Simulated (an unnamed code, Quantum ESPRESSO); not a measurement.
# Mode couplings of TiHg (P4/mmm) in a second program, part 2 of 6

Each step names its level of theory.

So far. Step 2 (Relaxing tightly for phonons): The largest force is now zero by symmetry and the largest stress component 0.0046 GPa. Step 3 (Second program, ground state): With these potentials, mesh and smearing the cell is at 0.23 GPa. The relaxed cell has a = 2.965, c = 4.066 Å (conventional setting).

**4. Phonons and couplings with ph.x: Fermi–Dirac smearing of 0.1 eV**

Level of this step: DFT PBEsol, scalar-relativistic, plane waves, GBRV ultrasoft pseudopotentials (Quantum ESPRESSO).

ph.x gives each mode's frequency and linewidth; λ of a mode follows from Gaussian double-delta sums over the k mesh, here at four widths.

The input, ph.in:

```
phonons and couplings
 &inputph
    prefix='x',
    outdir='./tmp',
    tr2_ph=1.0d-15,
    fildyn='x.dyn',
    fildvscf='dvscf',
    ldisp=.true.,
    nq1=2,
    nq2=2,
    nq3=2,
    electron_phonon='simple',
    el_ph_ngauss=0,
    el_ph_sigma=0.00734986,
    el_ph_nsigma=4,
    alpha_mix(1)=0.5,
    amass(1)=47.867,
    amass(2)=200.592,
 /
```

Run with:

```
$ OMP_NUM_THREADS=1 mpirun -n 4 ph.x -nk 4 -in ph.in > ph.x.log
```

Log:

```text
[banner, memory and clock lines left out]
Program PHONON v.7.5

     ./tmp/x.save/

     IMPORTANT: XC functional enforced from input :
     Exchange-correlation= PBESOL
                           (   1   4  10   8   0   0   0)
     Any further DFT definition will be discarded
     Please, verify this is what you really want

     G-vector sticks info

     Check: negative core charge=   -0.000006

     negative rho (up, down):  2.454E-04 3.436E-04
     Reading collected, re-writing distributed wavefunctions in ./tmp/

     Dynamical matrices for ( 2, 2, 2)  uniform grid of q-points
     (   6 q-points):
       N         xq(1)         xq(2)         xq(3)
       1   0.000000000   0.000000000   0.000000000
       2   0.000000000   0.000000000  -0.364603103
       3   0.000000000  -0.500000000   0.000000000
       4   0.000000000  -0.500000000  -0.364603103
       5  -0.500000000  -0.500000000   0.000000000
       6  -0.500000000  -0.500000000  -0.364603103

     Number and degeneracy of irreps per q-point
       N         xq(1)         xq(2)         xq(3)   N irreps
       1   0.000000000   0.000000000   0.000000000       4
        1   1   2   2
       2   0.000000000   0.000000000  -0.364603103       4
        1   2   1   2
       3   0.000000000  -0.500000000   0.000000000       6
     No degeneracy
       4   0.000000000  -0.500000000  -0.364603103       6
     No degeneracy
       5  -0.500000000  -0.500000000   0.000000000       4
        1   1   2   2
       6  -0.500000000  -0.500000000  -0.364603103       4
        1   2   1   2

     Saving dvscf to file. Distribute only q points, not irreducible representations.

     Calculation of q =    0.0000000   0.0000000   0.0000000

     phonons and couplings

     bravais-lattice index     =            6
     lattice parameter (alat)  =       5.6027  a.u.
     unit-cell volume          =     241.1801 (a.u.)^3
     number of atoms/cell      =            2
     number of atomic types    =            2
     kinetic-energy cut-off    =      45.0000  Ry
     charge density cut-off    =     360.0000  Ry
     convergence threshold     =      1.0E-15
     beta                      =       0.5000
     number of iterations used =            4
     Exchange-correlation= PBESOL
                           (   1   4  10   8   0   0   0)

     celldm(1)=    5.60270  celldm(2)=    0.00000  celldm(3)=    1.37135
     celldm(4)=    0.00000  celldm(5)=    0.00000  celldm(6)=    0.00000

     crystal axes: (cart. coord. in units of alat)
               a(1) = (  1.0000  0.0000  0.0000 )
               a(2) = (  0.0000  1.0000  0.0000 )
               a(3) = (  0.0000  0.0000  1.3714 )

     reciprocal axes: (cart. coord. in units 2 pi/alat)
               b(1) = (  1.0000  0.0000  0.0000 )
               b(2) = (  0.0000  1.0000  0.0000 )
               b(3) = (  0.0000  0.0000  0.7292 )

     Atoms inside the unit cell:

     Cartesian axes

     site n.  atom      mass           positions (alat units)
        1  Ti     47.8670   tau(    1) = (    0.50000    0.50000    0.68568  )
        2  Hg    200.5920   tau(    2) = (    0.00000    0.00000    0.00000  )

     Computing dynamical matrix for
                    q = (   0.0000000   0.0000000   0.0000000 )

     17 Sym.Ops. (with q -> -q+G )

     G cutoff =  286.2446  (  27827 G-vectors)     FFT grid: ( 36, 36, 48)
     G cutoff =  143.1223  (   9813 G-vectors)  smooth grid: ( 24, 24, 36)

     number of k points=   120  Fermi-Dirac smearing, width (Ry)=  0.0073

     PseudoPot. # 1 for Ti read from file:
     ./pseudo/Ti.upf
     Pseudo is Ultrasoft + core correction, Zval = 12.0
     Using radial grid of  851 points,  6 beta functions with:
                l(1) =   0
                l(2) =   0
                l(3) =   1
                l(4) =   1
                l(5) =   2
                l(6) =   2
     Q(r) pseudized with  6 coefficients,  rinner =    1.000   1.000   1.000
                                                       1.000   1.000

     PseudoPot. # 2 for Hg read from file:
     ./pseudo/Hg.upf
     Pseudo is Ultrasoft + core correction, Zval = 12.0
     Using radial grid of  985 points,  6 beta functions with:
                l(1) =   0
                l(2) =   0
                l(3) =   1
                l(4) =   1
                l(5) =   2
                l(6) =   2
     Q(r) pseudized with  8 coefficients,  rinner =    2.000   2.000   2.000
                                                       2.000   2.000

     Mode symmetry, D_4h(4/mmm) point group:

     Atomic displacements:
     There are    4 irreducible representations

     Representation     1      1 modes -  To be done

     Representation     2      1 modes -  To be done

     Representation     3      2 modes -  To be done

     Representation     4      2 modes -  To be done

     Alpha used in Ewald sum =   2.8000

     negative rho (up, down):  2.454E-04 3.436E-04

     Representation #   1 mode #   1

     Self-consistent Calculation

     Pert. #  1: Fermi energy shift (Ry) =     0.0000E+00     0.0000E+00

      thresh= 1.000E-02 alpha_mix =  0.500 |ddv_scf|^2 =  3.456E-05

     Pert. #  1: Fermi energy shift (Ry) =     0.0000E+00     0.0000E+00

      thresh= 5.879E-04 alpha_mix =  0.500 |ddv_scf|^2 =  2.712E-06

     Pert. #  1: Fermi energy shift (Ry) =     0.0000E+00     0.0000E+00

      thresh= 1.647E-04 alpha_mix =  0.500 |ddv_scf|^2 =  2.273E-08

     Pert. #  1: Fermi energy shift (Ry) =     0.0000E+00     0.0000E+00

      thresh= 1.508E-05 alpha_mix =  0.500 |ddv_scf|^2 =  1.086E-09

     Pert. #  1: Fermi energy shift (Ry) =     0.0000E+00     0.0000E+00

      thresh= 3.295E-06 alpha_mix =  0.500 |ddv_scf|^2 =  1.364E-11

     Pert. #  1: Fermi energy shift (Ry) =     0.0000E+00     0.0000E+00

      thresh= 3.693E-07 alpha_mix =  0.500 |ddv_scf|^2 =  2.684E-13

     Pert. #  1: Fermi energy shift (Ry) =     0.0000E+00     0.0000E+00

      thresh= 5.180E-08 alpha_mix =  0.500 |ddv_scf|^2 =  1.793E-14

     Pert. #  1: Fermi energy shift (Ry) =     0.0000E+00     0.0000E+00

      thresh= 1.339E-08 alpha_mix =  0.500 |ddv_scf|^2 =  1.533E-16

     End of self-consistent calculation

     Convergence has been achieved

     Representation #   2 mode #   2

     Self-consistent Calculation

     Pert. #  1: Fermi energy shift (Ry) =     0.0000E+00     0.0000E+00

      thresh= 1.000E-02 alpha_mix =  0.500 |ddv_scf|^2 =  2.535E-05

     Pert. #  1: Fermi energy shift (Ry) =     0.0000E+00     0.0000E+00

      thresh= 5.034E-04 alpha_mix =  0.500 |ddv_scf|^2 =  1.963E-06

     Pert. #  1: Fermi energy shift (Ry) =     0.0000E+00     0.0000E+00

[...]
Q(r) pseudized with  8 coefficients,  rinner =    2.000   2.000   2.000
                                                       2.000   2.000

     atomic species   valence    mass     pseudopotential
     Ti               12.00    47.86700     Ti( 1.00)
     Hg               12.00   200.59200     Hg( 1.00)

     Starting magnetic structure
     atomic species   magnetization
     Ti              0.031
     Hg              0.000

     16 Sym. Ops., with inversion, found

   Cartesian axes

     site n.     atom                  positions (alat units)
         1        Ti     tau(   1) = (   0.5000000   0.5000000   0.6856771  )
         2        Hg     tau(   2) = (   0.0000000   0.0000000   0.0000000  )

     number of k points=   120  Fermi-Dirac smearing, width (Ry)=  0.0073

     Number of k-points >= 100: set verbosity='high' to print them.

     Dense  grid:    27827 G-vectors     FFT dimensions: (  36,  36,  48)

     Smooth grid:     9813 G-vectors     FFT dimensions: (  24,  24,  36)

     Check: negative core charge=   -0.000006

     The potential is recalculated from file :
     ./tmp/_ph0/x.q_6/x.save/charge-density

     negative rho (up, down):  2.454E-04 3.436E-04
     Starting wfcs are   19 atomic +    3 random wfcs

     Band Structure Calculation
     Davidson diagonalization with overlap

     ethr =  4.17E-11,  avg # of iterations = 14.6

     End of band structure calculation

     Number of k-points >= 100: set verbosity='high' to print the bands.

     the Fermi energy is    14.6442 ev

     Writing config to output data dir ./tmp/_ph0/x.q_6/x.save/ :
     XML data file

     phonons and couplings

     bravais-lattice index     =            6
     lattice parameter (alat)  =       5.6027  a.u.
     unit-cell volume          =     241.1801 (a.u.)^3
     number of atoms/cell      =            2
     number of atomic types    =            2
     kinetic-energy cut-off    =      45.0000  Ry
     charge density cut-off    =     360.0000  Ry
     convergence threshold     =      1.0E-15
     beta                      =       0.5000
     number of iterations used =            4
     Exchange-correlation= PBESOL
                           (   1   4  10   8   0   0   0)

     celldm(1)=    5.60270  celldm(2)=    0.00000  celldm(3)=    1.37135
     celldm(4)=    0.00000  celldm(5)=    0.00000  celldm(6)=    0.00000

     crystal axes: (cart. coord. in units of alat)
               a(1) = (  1.0000  0.0000  0.0000 )
               a(2) = (  0.0000  1.0000  0.0000 )
               a(3) = (  0.0000  0.0000  1.3714 )

     reciprocal axes: (cart. coord. in units 2 pi/alat)
               b(1) = (  1.0000  0.0000  0.0000 )
               b(2) = (  0.0000  1.0000  0.0000 )
               b(3) = (  0.0000  0.0000  0.7292 )

     Atoms inside the unit cell:

     Cartesian axes

     site n.  atom      mass           positions (alat units)
        1  Ti     47.8670   tau(    1) = (    0.50000    0.50000    0.68568  )
        2  Hg    200.5920   tau(    2) = (    0.00000    0.00000    0.00000  )

     Computing dynamical matrix for
                    q = (  -0.5000000  -0.5000000  -0.3646031 )

     17 Sym.Ops. (with q -> -q+G )

     G cutoff =  286.2446  (  27827 G-vectors)     FFT grid: ( 36, 36, 48)
     G cutoff =  143.1223  (   9813 G-vectors)  smooth grid: ( 24, 24, 36)

     number of k points=   240  Fermi-Dirac smearing, width (Ry)=  0.0073

     PseudoPot. # 1 for Ti read from file:
     ./pseudo/Ti.upf
     Pseudo is Ultrasoft + core correction, Zval = 12.0
     Using radial grid of  851 points,  6 beta functions with:
[...]
l(5) =   2
                l(6) =   2
     Q(r) pseudized with  6 coefficients,  rinner =    1.000   1.000   1.000
                                                       1.000   1.000

     PseudoPot. # 2 for Hg read from file:
     ./pseudo/Hg.upf
     Pseudo is Ultrasoft + core correction, Zval = 12.0
     Using radial grid of  985 points,  6 beta functions with:
                l(1) =   0
                l(2) =   0
                l(3) =   1
                l(4) =   1
                l(5) =   2
                l(6) =   2
     Q(r) pseudized with  8 coefficients,  rinner =    2.000   2.000   2.000
                                                       2.000   2.000

     Mode symmetry, D_4h(4/mmm) point group:

     Atomic displacements:
     There are    4 irreducible representations

     Representation     1      1 modes -  To be done

     Representation     2      2 modes -  To be done

     Representation     3      1 modes -  To be done

     Representation     4      2 modes -  To be done

     Alpha used in Ewald sum =   2.8000

     negative rho (up, down):  2.454E-04 3.436E-04

     Representation #   1 mode #   1

     Self-consistent Calculation

[...]
End of self-consistent calculation

     Convergence has been achieved

     Representation #   2 modes #   2   3

     Self-consistent Calculation

[...]
End of self-consistent calculation

     Convergence has been achieved

     Representation #   3 mode #   4

     Self-consistent Calculation

[...]
thresh= 4.908E-09 alpha_mix =  0.500 |ddv_scf|^2 =  5.492E-17

     End of self-consistent calculation

     Convergence has been achieved

     Representation #   4 modes #   5   6

     Self-consistent Calculation

      thresh= 1.000E-02 alpha_mix =  0.500 |ddv_scf|^2 =  5.503E-06

      thresh= 2.346E-04 alpha_mix =  0.500 |ddv_scf|^2 =  1.552E-07

      thresh= 3.940E-05 alpha_mix =  0.500 |ddv_scf|^2 =  6.740E-10

      thresh= 2.596E-06 alpha_mix =  0.500 |ddv_scf|^2 =  2.223E-11

      thresh= 4.715E-07 alpha_mix =  0.500 |ddv_scf|^2 =  3.869E-13

      thresh= 6.220E-08 alpha_mix =  0.500 |ddv_scf|^2 =  3.143E-14

      thresh= 1.773E-08 alpha_mix =  0.500 |ddv_scf|^2 =  8.651E-16

     End of self-consistent calculation

     Convergence has been achieved

     Number of q in the star =    1
     List of q in the star:
          1  -0.500000000  -0.500000000  -0.364603103

     Diagonalizing the dynamical matrix

     q = (   -0.500000000  -0.500000000  -0.364603103 )

 **************************************************************************
     freq (    1) =       2.777948 [THz] =      92.662376 [cm-1]
     freq (    2) =       3.548645 [THz] =     118.370065 [cm-1]
     freq (    3) =       3.548645 [THz] =     118.370065 [cm-1]
     freq (    4) =       6.403368 [THz] =     213.593367 [cm-1]
     freq (    5) =       6.403368 [THz] =     213.593367 [cm-1]
     freq (    6) =       7.018450 [THz] =     234.110285 [cm-1]
 **************************************************************************

     Mode symmetry, D_4h(4/mmm) point group:

     freq (   1-   1) =         92.7  [cm-1]   --> A_2u X_4' M_4'
     freq (   2-   3) =        118.4  [cm-1]   --> E_u  X_5' M_5'
     freq (   4-   5) =        213.6  [cm-1]   --> E_g  X_5  M_5
     freq (   6-   6) =        234.1  [cm-1]   --> B_2g X_3  M_3

     Gaussian Broadening:   0.007 Ry, ngauss=   0
     DOS = 14.624086 states/spin/Ry/Unit Cell at Ef= 14.641656 eV
     double delta at Ef =192.648652
[...]
Gaussian Broadening:   0.015 Ry, ngauss=   0
     DOS = 14.562443 states/spin/Ry/Unit Cell at Ef= 14.642422 eV
     double delta at Ef =334.461195
[...]
Gaussian Broadening:   0.022 Ry, ngauss=   0
     DOS = 14.423395 states/spin/Ry/Unit Cell at Ef= 14.645280 eV
     double delta at Ef =322.378650
[...]
lambda(    5)=  0.0385   gamma=   21.72 GHz
     lambda(    6)=  0.0938   gamma=   63.67 GHz

     Gaussian Broadening:   0.029 Ry, ngauss=   0
     DOS = 14.376157 states/spin/Ry/Unit Cell at Ef= 14.651534 eV
     double delta at Ef =334.109354
     lambda(    1)=  0.0236   gamma=    2.50 GHz
     lambda(    2)=  0.0258   gamma=    4.45 GHz
     lambda(    3)=  0.0258   gamma=    4.45 GHz
     lambda(    4)=  0.0483   gamma=   27.20 GHz
     lambda(    5)=  0.0483   gamma=   27.20 GHz
     lambda(    6)=  0.0909   gamma=   61.45 GHz
```

Numbers from this step:

| Quantity | Value |
| --- | --- |
| highest frequency, solved or plainly interpolated | 234.1 cm⁻¹ |
| omega log against width | 19.16, 18.94, 18.7, 18.53 meV, at widths 0.1 to 0.4 eV |

As ph.x prints them, no sum rule imposed; at the zone centre the sum is no linewidth. Double-delta sums:

| q1 | q2 | q3 | star | mode | omega (meV) | lambda_q, sigma 0.1 eV | lambda_q, sigma 0.2 eV | lambda_q, sigma 0.3 eV | lambda_q, sigma 0.4 eV | half width at sigma 0.2 (meV) |
| --- | --- | --- | --- | --- | --- | --- | --- | --- | --- | --- |
| 0 | 0 | 0 | 1 | 1 | -0.9279 | 0 | 0 | 0 | 0 | 0 |
| 0 | 0 | 0 | 1 | 2 | -0.9114 | 0 | 0 | 0 | 0 | 0 |
| 0 | 0 | 0 | 1 | 3 | -0.9114 | 0 | 0 | 0 | 0 | 0 |
| 0 | 0 | 0 | 1 | 4 | 18.58 | 0.003 | 0.0026 | 0.003 | 0.005 | 0.002978 |
| 0 | 0 | 0 | 1 | 5 | 18.58 | 0.003 | 0.0026 | 0.003 | 0.005 | 0.002978 |
| 0 | 0 | 0 | 1 | 6 | 24.68 | 0.0137 | 0.0418 | 0.0538 | 0.0539 | 0.08561 |
| 0 | 0 | -0.5 | 1 | 1 | 8.504 | 0.0017 | 0.0037 | 0.0049 | 0.0067 | 9.10e-4 |
| 0 | 0 | -0.5 | 1 | 2 | 8.504 | 0.0017 | 0.0037 | 0.0049 | 0.0067 | 9.10e-4 |
| 0 | 0 | -0.5 | 1 | 3 | 12.79 | 0.0224 | 0.0371 | 0.0371 | 0.0334 | 0.02043 |
| 0 | 0 | -0.5 | 1 | 4 | 20.06 | 0.004 | 0.0088 | 0.0098 | 0.011 | 0.01187 |
| 0 | 0 | -0.5 | 1 | 5 | 20.06 | 0.004 | 0.0088 | 0.0098 | 0.011 | 0.01187 |
| 0 | 0 | -0.5 | 1 | 6 | 27.21 | 0.0114 | 0.0251 | 0.0291 | 0.0364 | 0.06253 |
| 0 | -0.5 | 0 | 2 | 1 | 8 | 0.0353 | 0.0323 | 0.0294 | 0.0294 | 0.006948 |
| 0 | -0.5 | 0 | 2 | 2 | 10.05 | 0.0419 | 0.05 | 0.0523 | 0.0528 | 0.017 |
| 0 | -0.5 | 0 | 2 | 3 | 15.61 | 0.0991 | 0.0543 | 0.0417 | 0.0353 | 0.0445 |
| 0 | -0.5 | 0 | 2 | 4 | 20.24 | 0.0898 | 0.0703 | 0.0577 | 0.0588 | 0.09677 |
| 0 | -0.5 | 0 | 2 | 5 | 25.22 | 0.409 | 0.2308 | 0.161 | 0.1303 | 0.4934 |
| 0 | -0.5 | 0 | 2 | 6 | 26.33 | 0.0404 | 0.0686 | 0.0772 | 0.0775 | 0.1599 |
| 0 | -0.5 | -0.5 | 2 | 1 | 7.828 | 0.0139 | 0.0141 | 0.0157 | 0.0206 | 0.002895 |
| 0 | -0.5 | -0.5 | 2 | 2 | 8.709 | 0.0116 | 0.0205 | 0.0261 | 0.032 | 0.005252 |
| 0 | -0.5 | -0.5 | 2 | 3 | 11.88 | 0.0154 | 0.022 | 0.0259 | 0.0287 | 0.01046 |
| 0 | -0.5 | -0.5 | 2 | 4 | 16.36 | 0.0459 | 0.0822 | 0.092 | 0.1075 | 0.07395 |
| 0 | -0.5 | -0.5 | 2 | 5 | 25.75 | 0.0061 | 0.0159 | 0.0261 | 0.0348 | 0.03544 |
| 0 | -0.5 | -0.5 | 2 | 6 | 27.88 | 0.0356 | 0.0589 | 0.0653 | 0.0692 | 0.154 |
| -0.5 | -0.5 | 0 | 1 | 1 | 9.22 | 0.281 | 0.1861 | 0.1331 | 0.1101 | 0.05318 |
| -0.5 | -0.5 | 0 | 1 | 2 | 13.54 | 0.025 | 0.018 | 0.0202 | 0.023 | 0.01112 |
| -0.5 | -0.5 | 0 | 1 | 3 | 13.54 | 0.025 | 0.018 | 0.0202 | 0.023 | 0.01112 |
| -0.5 | -0.5 | 0 | 1 | 4 | 22.6 | 0.3548 | 0.253 | 0.2025 | 0.1955 | 0.4347 |
| -0.5 | -0.5 | 0 | 1 | 5 | 28.43 | 0.1103 | 0.0745 | 0.055 | 0.0527 | 0.2025 |
| -0.5 | -0.5 | 0 | 1 | 6 | 28.43 | 0.1103 | 0.0745 | 0.055 | 0.0527 | 0.2025 |
| -0.5 | -0.5 | -0.5 | 1 | 1 | 11.49 | 0.0071 | 0.0143 | 0.0166 | 0.0236 | 0.006369 |
| -0.5 | -0.5 | -0.5 | 1 | 2 | 14.68 | 0.0124 | 0.02 | 0.0202 | 0.0258 | 0.01447 |
| -0.5 | -0.5 | -0.5 | 1 | 3 | 14.68 | 0.0124 | 0.02 | 0.0202 | 0.0258 | 0.01447 |
| -0.5 | -0.5 | -0.5 | 1 | 4 | 26.48 | 0.0144 | 0.0361 | 0.0385 | 0.0483 | 0.08519 |
| -0.5 | -0.5 | -0.5 | 1 | 5 | 26.48 | 0.0144 | 0.0361 | 0.0385 | 0.0483 | 0.08519 |
| -0.5 | -0.5 | -0.5 | 1 | 6 | 29.03 | 0.0589 | 0.104 | 0.0938 | 0.0909 | 0.2946 |

Mean over the q mesh without its centre; few wavevectors enter, so none of the widths can be taken as converged. Coupling constant λ, lambda against Gaussian width:

| Gaussian width (eV) | coupling constant λ, lambda |
| --- | --- |
| 0.100 | 0.394 |
| 0.200 | 0.340 |
| 0.300 | 0.307 |
| 0.400 | 0.311 |

λ runs from 0.394 at 0.1 eV to 0.311 at 0.4 eV.

(Continued in part 3 of 6.)

[Logs are printed without paths, hosts, clocks, repeated set-up lines and the standing remarks that a program may print on its own settings, such as how far it seeks lower states.]

[Hosts, paths, dates, database ids (printed as entryN), source tags and the programs' standing remarks are cut or masked in the printed files.]
